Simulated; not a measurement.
# CH/CF (heterobilayer): converging the G0W0 gap

Wanted: a G0W0 gap for CH/CF (heterobilayer) that is converged in bands and cutoff, or an estimate of the limit.

Main program and level: unnamed code; G0W0 on PBE, plane waves, PAW; PAW set soft_1.

### Step 1. Set-up

The cell holds 8 atoms: 4 C, 2 H and 2 F. Cell: a = 2.566 Å, b = 2.566 Å, c = 39.900 Å, α = 90.0°, β = 90.0°, γ = 120.0°. Regions: layer 1 (CH), 4 atoms (2 C and 2 H); layer 2 (CF), 4 atoms (2 C and 2 F). Vacuum lies along c.

The structure was relaxed with PBE-D3(BJ). The runs that relaxed it are not among those shown. The Coulomb interaction is cut off across the vacuum.

### Step 2. 84 empty bands, screening to 30 eV

Now the one-shot GW correction: screening in the RPA, then the self-energy of the levels asked for. This step takes PAW set soft_1 files.

input.yaml reads:

```yaml
crystal:
  lattice:
    - [2.566437744, 0.0, 0.0]
    - [-1.283218872, 2.2226002836, 0.0]
    - [0.0, 0.0, 39.9]
  atoms:
    - { symbol: C, position: [0.3333333333, 0.6666666667, 0.4346766731] }
    - { symbol: C, position: [0.6666666667, 0.3333333333, 0.4232652347] }
    - { symbol: H, position: [0.3333333333, 0.6666666667, 0.462430848] }
    - { symbol: H, position: [0.6666666667, 0.3333333333, 0.395478522] }
    - { symbol: C, position: [0.3333333333, 0.6666666667, 0.5701166025] }
    - { symbol: C, position: [0.6666666667, 0.3333333333, 0.5577596259] }
    - { symbol: F, position: [0.3333333333, 0.6666666667, 0.604521478] }
    - { symbol: F, position: [0.6666666667, 0.3333333333, 0.5233470204] }
  periodic: [true, true, false]
kpoints:
  mp_grid: { grid: [6, 6, 1] }
hamiltonian:
  xc: pbe
  pseudopotentials: { kind: paw, paw: { folder: soft_1 } }
scf:
  occupations: { method: fixed }
gw:
  n_empty_bands: 84
  ecut_chi: 30
  qp_bands: [v2, c2]
  qp_kpoints: band_edges
  screening: { model: contour_deformation }
```

The run is started by

```sh
$ dft run input.yaml --threads 8 --pin off --max-ram 17510MiB --backend cpu --events-out ev --progress --plain --runs-dir out
```

Numbers of over 12 decimals in the logs are rounded to 6 here.

The program printed:

```text
Engine: dft, aarch64-unknown-linux-gnu
Pseudopotentials: kind: paw
Pseudopotential: C, paw, valence charge 4, recommended cutoff 420 eV (normal), soft_1/C.paw
Pseudopotential: H, paw, valence charge 1, recommended cutoff 420 eV (normal), soft_1/H.paw
Pseudopotential: F, paw, valence charge 7, recommended cutoff 420 eV (normal), soft_1/F.paw
Functional definition: PBE
  parameter kappa = 0.804
  parameter beta = 0.066725
  exchange = pbe_x(kappa = kappa, mu = beta*pi^2/3)
  correlation = pbe_c(beta = beta)
Crystal: 8 atoms, lattice volume = 227.596 Å³
Basis set: ecut = 420 eV, 4543 PW (Γ)
Bands: 24, of which v1, the nominal top of the filled ones, is band 16 counted from 1 (15 counted from 0)
Symmetry: 6 space group operations
Space group: P3m1 (ITA 156), of the structure as read, at distance tolerance 6.1e-5 Å
k-points: 7 of 36 (time reversal used)
Non-local potential: C, projectors of the file, l = 0: 2, l = 1: 2, l = 2: 1
Non-local potential: H, projectors of the file, l = 0: 2, l = 1: 1
Non-local potential: F, projectors of the file, l = 0: 2, l = 1: 2, l = 2: 1
PAW form: soft (Blöchl's): semilocal exchange-correlation on the pseudo side does not see the compensation charge
PAW one-centre angular grid: C, 110 points (default); XC on 64 Gauss nodes
PAW one-centre angular grid: H, 110 points (default); XC on 64 Gauss nodes
PAW one-centre angular grid: F, 110 points (default); XC on 64 Gauss nodes
Initial wavefunctions: pseudopotential atomic-orbital guess
Functional: x = pbe(κ = 0.804, μ = 0.219515), c = pbe(β = 0.066725)
SCF iter   1: F=—  HF=-2652.812531 eV  |F-HF|=—  |Δ(HF+E_count)|=         —  Δρ=6.69e-2  dr2=7.43e0  ethr=3.10e-3  ⟨swp⟩=6.7  Hψ=989  notcnv=0  defer=41
preconditioner: auto → Resta (q_TF=auto, 1.967 Å⁻¹)  ε∞=1.6  [insulator: Δε(μ)=3.663 eV  Ē_g=18.214 eV  n_scr=24 (ndim 8)  ℏωp=13.9 eV  f_vac=0.719  ε∞_Penn≈1.6  vacuum switching on, ρ_ref=2.4e-2 e/Å³]
SCF iter   2: F=—  HF=-2650.554448 eV  |F-HF|=—  |Δ(HF+E_count)|=    2.26e0  Δρ=3.00e-2  dr2=9.96e-1  ethr=3.10e-3  ⟨swp⟩=3.6  Hψ=392  notcnv=0  defer=39
SCF iter   3: F=—  HF=-2650.355263 eV  |F-HF|=—  |Δ(HF+E_count)|=   1.99e-1  Δρ=1.21e-2  dr2=2.46e-1  ethr=3.10e-3  ⟨swp⟩=3.9  Hψ=414  notcnv=0  defer=40
SCF iter   4: F=—  HF=-2650.301758 eV  |F-HF|=—  |Δ(HF+E_count)|=   5.35e-2  Δρ=3.23e-3  dr2=1.06e-2  ethr=7.68e-4  ⟨swp⟩=2.4  Hψ=327  notcnv=0  defer=41
SCF iter   5: F=—  HF=-2650.301766 eV  |F-HF|=—  |Δ(HF+E_count)|=   8.19e-6  Δρ=6.19e-4  dr2=4.03e-4  ethr=3.30e-5  ⟨swp⟩=3.1  Hψ=349  notcnv=0  defer=42
SCF iter   6: F=—  HF=-2650.302188 eV  |F-HF|=—  |Δ(HF+E_count)|=   4.22e-4  Δρ=2.54e-4  dr2=1.58e-4  ethr=1.26e-6  ⟨swp⟩=3.0  Hψ=355  notcnv=0  defer=42
SCF iter   7: F=—  HF=-2650.302171 eV  |F-HF|=—  |Δ(HF+E_count)|=   1.74e-5  Δρ=9.66e-5  dr2=1.27e-5  ethr=4.94e-7  ⟨swp⟩=2.7  Hψ=256  notcnv=0  defer=42
SCF iter   8: F=—  HF=-2650.302175 eV  |F-HF|=—  |Δ(HF+E_count)|=   4.47e-6  Δρ=2.07e-5  dr2=3.98e-7  ethr=3.98e-8  ⟨swp⟩=3.0  Hψ=317  notcnv=0  defer=40
SCF iter   9: F=-2650.302176 eV  HF=-2650.302176 eV  |F-HF|=1.02e-8  |Δ(HF+E_count)|=   7.60e-7  Δρ=5.70e-6  dr2=4.22e-8  ethr=3.13e-10  ⟨swp⟩=19.4  Hψ=1306  notcnv=0
SCF 1 converged in 9 iterations: F = -2650.302176 eV  dr2 = 4.22e-8
  greatest PAW one-centre occupation: 0.934 electrons in one spin orbital (limit 2), on the F atom at site 7 (counted from 0), in its partial waves of l = 0
NSCF: frozen V_eff on 7 k-points
G₀W₀ screening: q 1/7
[... further progress lines ...]
SCF converged after 9 iterations
Free energy (F): -2650.302176 eV
Harris-Foulkes:  -2650.302176 eV  (|F-HF|=1.02e-8)
Internal energy: -2650.302176 eV  (E = F + TS)
E sigma→0 (E₀):  -2650.302176 eV
Fermi energy:    -4.814535 eV
--- Per-component energies (eV) ---
  E_band       = -500.326057
  E_kinetic    = 775.983097
  E_local      = -112540.584049  (includes V_loc(G=0)·N_el)
  E_nonlocal   = 267.255384
  E_hartree    = 55813.256250
  E_xc         = -359.707211
  E_vxc        = -452.210259  (∫ρ·V_xc dr)
  E_paw        = -810.355566  (= ΣΔE_a)
  E_vpaw       = -177.270594  (= ΣTr[D̂ρ^β])
  E_aug_tail   = -0.000741  (compensation charges beyond the density's cutoff)
  E_ewald      = 54203.850659
  E_smearing   = -0.000000  (= −TS)
  E_closure    = 0.000000  (closes the sum)
  Σ components = -2650.302176   (vs F -2650.302176, Δ=0.00e0)
--- Band table (eV; the first three rows and the last of 7) ---
  k-point 0: bands = [... 12 lower, -7.7127, -7.4442, -4.8145, -4.8145, -4.5235, -0.8637 (-0.8638°), -0.2768 (-0.2841°), -0.1642 (-0.1642°?), ... 4 higher]
  k-point 1: bands = [... 12 lower, -8.2617, -7.4576, -7.1193, -5.8445, -3.4787, -0.1619 (-0.1620°), 0.0397 (0.0397°), 0.6038 (0.5953°), ... 4 higher]
  k-point 2: bands = [... 12 lower, -10.9983, -8.9384, -7.3022, -7.2047, -2.5150, 0.5427, 1.4536 (1.4536°), 2.0317 (2.0317°), ... 4 higher]
  k-point 6: bands = [... 12 lower, -11.4439, -10.8266, -8.7660, -8.7542, 1.1602, 1.1901, 3.1927, 3.3996, ... 4 higher]
  ° read free of the cell's end (the report's vacuum.weakly_bound_levels)
  °? not known for the slab's own: over its row's bound_up_to_ev there, or no deeper under its free states than its continued_xc_part_ev in size
--- G₀W₀: contour deformation, 7 samples at zero and on the imaginary axis and 2 off it, 36 q-points, 84 empty bands' worth ---
  eigenvalues of the whole cell's RPA ε∞ on this k-mesh (on a slab, of 1 + 4πα/V) = 1.1675, 1.6254, 1.6254; static W/v taken at q = 0 is 0.697067
  bands read: the sum over 100 bands ends inside a degenerate multiplet in 1 slot, whose members it reads at an even weight; the widest, k=0: bands 100 to 101 (counted from 1) at 1/2 each
  gw.qp_kpoints: band_edges: 5 of 7 stored k-points solved, in 1 pass; an edge of the gap read off the rows below is read off those points alone
    valence top: of the k-points left out ik 4 came nearest to being solved in a further pass, in band 16 (counted from 1, as in the quasiparticle table): it holds the edge there only if its correction is more favourable than any solved in that band by at least 2.122 eV; those differ by 1.078 eV
    conduction bottom: of the k-points left out ik 4 came nearest to being solved in a further pass, in band 17 (counted from 1, as in the quasiparticle table): it holds the edge there only if its correction is more favourable than any solved in that band by at least 2.425 eV; those differ by 0.856 eV
  `?` marks the rows in doubt; gw_qp.tsv's column doubts and the gw_qp event give each row's grounds
    ik  band        ε_KS         Σx   Σc(E_QP)       V_xc       Z   E_QP_lin       E_QP  E_QP is
     0    15     -4.8145   -20.4163     2.7569   -17.3601  0.8435    -5.1128    -5.1139  root
     0    16     -4.8145   -20.4163     2.7569   -17.3601  0.8435    -5.1128    -5.1139  root
     0    17     -4.5235   -11.4920    -3.3008   -17.1057  0.8560    -2.1678    -2.2107  root
     0    18     -0.8637    -2.1372    -1.6377    -4.5913  0.9101    -0.0434    -0.0473  root
     1    15     -7.1193   -18.7941     2.8859   -14.6800  0.8418    -8.3612    -8.3474  root
     1    16     -5.8445   -20.4435     2.9643   -17.0493  0.8381    -6.2751    -6.2743  root
     1    17     -3.4787   -11.7740    -3.4490   -17.6939  0.8519    -0.9421    -1.0078  root
     1    18     -0.1619    -3.5128    -2.1143    -6.8698  0.8937     1.0910     1.0808  root
     2    15     -7.3022   -20.7154     3.3575   -16.7524  0.8304    -7.9109    -7.9078  root
     2    16     -7.2047   -19.1926     2.9985   -14.8517  0.8425    -8.5647    -8.5470  root
     2    17     -2.5150   -10.5884    -3.6682   -16.7712  0.8499     0.0709    -0.0004  root
     2    18      0.5427   -11.0822    -4.1086   -17.8595  0.8415     3.3038     3.2114  root
     3    15     -7.9120   -19.4570     3.1647   -14.9468  0.8338    -9.2732    -9.2574  root
     3    16     -7.8754   -20.8540     3.5243   -16.6623  0.8256    -8.5461    -8.5427  root
     3    17     -2.1719    -8.9953    -3.7672   -15.1823  0.8524     0.3138     0.2479  root
     3    18      1.0987   -12.2593    -4.4746   -19.6626  0.8323     4.1627     4.0274  root ?
     6    15     -8.7660   -20.0534     3.4709   -15.2265  0.8278   -10.1385   -10.1219  root
     6    16     -8.7542   -20.0093     3.4382   -15.1934  0.8273   -10.1521   -10.1319  root
     6    17      1.1602   -11.9260    -4.7333   -19.8283  0.8264     4.5228     4.3292  root ?
     6    18      1.1901   -11.9876    -4.7216   -19.9198  0.8274     4.6155     4.4007  root ?
```

The job ended after 7.7 s (8 threads of Arm Neoverse V1, shared host; peak memory 1 GiB).

This step gave:

```yaml
bands_summed: 100
plane_waves_in_the_screening_matrix: 35
q_points_in_the_mesh: 36
g0w0_gap_on_the_mesh: 2.903 eV
k_of_the_valence_top: 0, 0, 0
k_of_the_conduction_bottom: 0, 0, 0
starting_gap_on_the_mesh: 0.2910 eV
z_at_the_valence_top: 0.8435
z_at_the_conduction_bottom: 0.8560
least_direct_g0w0_gap_on_the_computed_points: 2.903 eV
```

The gap on the mesh goes from 0.29 eV to 2.90 eV, a correction of +2.61 eV. Between the two edge states, bare exchange in place of the xc potential would open the gap by 8.67 eV, and correlation takes back 6.06 eV.

### Step 3. 210 empty bands, screening to 55 eV

Another rung: the empty bands reach about as high as the screening cutoff, so the two stay in balance.

input.yaml: that of step 2 with these lines changed.

```diff
@@ -22,5 +22,6 @@
   occupations: { method: fixed }
+  convergence: { dr2_threshold: 1.0e-10 }
 gw:
-  n_empty_bands: 84
-  ecut_chi: 30
+  n_empty_bands: 210
+  ecut_chi: 55.0
   qp_bands: [v2, c2]
```

The program printed:

```text
[...]
Crystal: 8 atoms, lattice volume = 227.596 Å³
Basis set: ecut = 420 eV, 4543 PW (Γ)
Bands: 24, of which v1, the nominal top of the filled ones, is band 16 counted from 1 (15 counted from 0)
[... 1 set-up line as in the run before ...]
[...]
k-points: 7 of 36 (time reversal used)
[...]
SCF iter   1: F=—  HF=-2652.812531 eV  |F-HF|=—  |Δ(HF+E_count)|=         —  Δρ=6.69e-2  dr2=7.43e0  ethr=3.10e-3  ⟨swp⟩=6.7  Hψ=989  notcnv=0  defer=41
[...]
SCF iter  13: F=-2650.302176 eV  HF=-2650.302176 eV  |F-HF|=5.14e-11  |Δ(HF+E_count)|=  2.27e-12  Δρ=4.20e-8  dr2=2.17e-12  ethr=1.00e-12  ⟨swp⟩=2.7  Hψ=314  notcnv=0
SCF 1 converged in 13 iterations: F = -2650.302176 eV  dr2 = 2.17e-12
[...]
NSCF: frozen V_eff on 7 k-points
G₀W₀ screening: q 1/7
[... further progress lines ...]
SCF converged after 13 iterations
Free energy (F): -2650.302176 eV
[...]
Internal energy: -2650.302176 eV  (E = F + TS)
E sigma→0 (E₀):  -2650.302176 eV
Fermi energy:    -4.814519 eV
[...]
--- Band table (eV; the first three rows and the last of 7) ---
  k-point 0: bands = [... 12 lower, -7.7126, -7.4442, -4.8145, -4.8145, -4.5234, -0.8637 (-0.8638°), -0.2768 (-0.2841°), -0.1642 (-0.1642°?), ... 4 higher]
  k-point 1: bands = [... 12 lower, -8.2616, -7.4576, -7.1192, -5.8444, -3.4786, -0.1619 (-0.1620°), 0.0397 (0.0397°), 0.6037 (0.5953°), ... 4 higher]
  k-point 2: bands = [... 12 lower, -10.9983, -8.9383, -7.3022, -7.2046, -2.5149, 0.5428, 1.4537 (1.4537°), 2.0317 (2.0317°), ... 4 higher]
  k-point 6: bands = [... 12 lower, -11.4438, -10.8265, -8.7659, -8.7542, 1.1603, 1.1901, 3.1928, 3.3997, ... 4 higher]
  ° read free of the cell's end (the report's vacuum.weakly_bound_levels)
[...]
0    15     -4.8145   -20.4163     2.4508   -17.3601  0.8319    -5.4221    -5.4200  root
     0    16     -4.8145   -20.4163     2.4508   -17.3601  0.8319    -5.4221    -5.4200  root
     0    17     -4.5234   -11.4919    -3.5590   -17.1056  0.8479    -2.4353    -2.4688  root
     0    18     -0.8637    -2.1372    -1.6989    -4.5913  0.9095    -0.1052    -0.1086  root
     1    15     -7.1192   -18.7940     2.7247   -14.6799  0.8323    -8.5280    -8.5085  root
     1    16     -5.8444   -20.4435     2.6701   -17.0493  0.8272    -6.5720    -6.5685  root
     1    17     -3.4786   -11.7740    -3.7147   -17.6938  0.8432    -1.2286    -1.2735  root
     1    18     -0.1619    -3.5123    -2.2515    -6.8691  0.8918     0.9516     0.9435  root
[...]
3    16     -7.8753   -20.8540     3.2521   -16.6623  0.8154    -8.8212    -8.8149  root
     3    17     -2.1718    -8.9954    -4.1496   -15.1823  0.8440    -0.0951    -0.1344  root
     3    18      1.0988   -12.2598    -4.7999   -19.6631  0.8282     3.8084     3.7022  root ?
     6    15     -8.7659   -20.0534     3.3217   -15.2265  0.8179   -10.2955   -10.2710  root
     6    16     -8.7542   -20.0093     3.2824   -15.1934  0.8174   -10.3158   -10.2877  root
     6    17      1.1603   -11.9260    -5.1083   -19.8283  0.8178     4.0793     3.9543  root ?
     6    18      1.1901   -11.9877    -5.0954   -19.9198  0.8173     4.1617     4.0268  root ?
```

Wall time 24 s (8 threads); peak memory 2.3 GiB.

This step gave:

| Property | Result |
| --- | --- |
| bands summed | 226 |
| plane waves in the screening matrix | 247 |
| q-points in the mesh | 36 |
| G0W0 gap on the mesh | 2.951 eV |
| k of the valence top | 0, 0, 0 |
| k of the conduction bottom | 0, 0, 0 |
| starting gap on the mesh | 0.2911 eV |
| Z at the valence top | 0.8319 |
| Z at the conduction bottom | 0.8479 |
| least direct G0W0 gap on the computed points | 2.951 eV |

Against the run with 6×6×1 mesh, 84 empty bands, screening to 30 eV, PAW set soft_1 files, the gap moves by +0.05 eV.

### Step 4. Convergence and cost

Times are wall times on 8 threads of Arm Neoverse V1, shared host, good to a factor of about two.

```
 mesh           files            frequency  bands summed  cutoff (eV)  start (eV)  G0W0 (eV)   time  host memory (GiB)
6×6×1  PAW set soft_1  contour deformation           100           30       0.291      2.903  7.7 s                1.0
6×6×1  PAW set soft_1  contour deformation           226           55       0.291      2.951   24 s                2.3
```

The parts of the quasiparticle energy at the two band edges (eV; QP = start + Σx + Σc − Vxc):

```csv
run,edge,start,Σx,Σc,Vxc,Z,QP
100 bands,valence top,-4.81,-20.42,2.76,-17.36,0.84,-5.11
100 bands,conduction bottom,-4.52,-11.49,-3.30,-17.11,0.86,-2.21
226 bands,valence top,-4.81,-20.42,2.45,-17.36,0.83,-5.42
226 bands,conduction bottom,-4.52,-11.49,-3.56,-17.11,0.85,-2.47
```

### Step 5. Results

```json
{
 "100 bands, 30 eV": "2.903 eV",
 "226 bands, 55 eV": "2.951 eV",
 "estimated limit in bands and cutoff": "2.99 eV",
 "mesh and start": "6×6×1, PBE"
}
```

What this shows: A line in one over the bands through the two rungs gives 2.99 eV, +0.04 eV from the top rung; with two points alone it is an unchecked estimate. The rungs stand 0.09 eV (100 bands) and 0.04 eV (226 bands) from it. From 100 to 226 bands the gap moves by +0.05 eV while the time grows 3.1-fold. Σc changes by −0.31 eV at the valence top and −0.26 eV at the conduction bottom, so the levels themselves move more than the gap between them. The mesh in the plane is coarse for a sheet; gap and any exciton binding can still move on denser ones.

[Paths, hosts, dates, memory and timing lines, banners, echoed tables and standing remarks are left out of the program output.]

[Logs are printed without paths, hosts, clocks, repeated set-up lines and the standing remarks that a program may print on its own settings, such as how far it seeks lower states.]

[Runs of the session that timed out or met a known fault of the program may be left out.]

[Cells called generated may have been cut or substituted from an entry of the Crystallography Open Database or the Materials Project.]

[Hosts, paths, dates, database ids (printed as entryN), source tags and the programs' standing remarks are cut or masked in the printed files.]
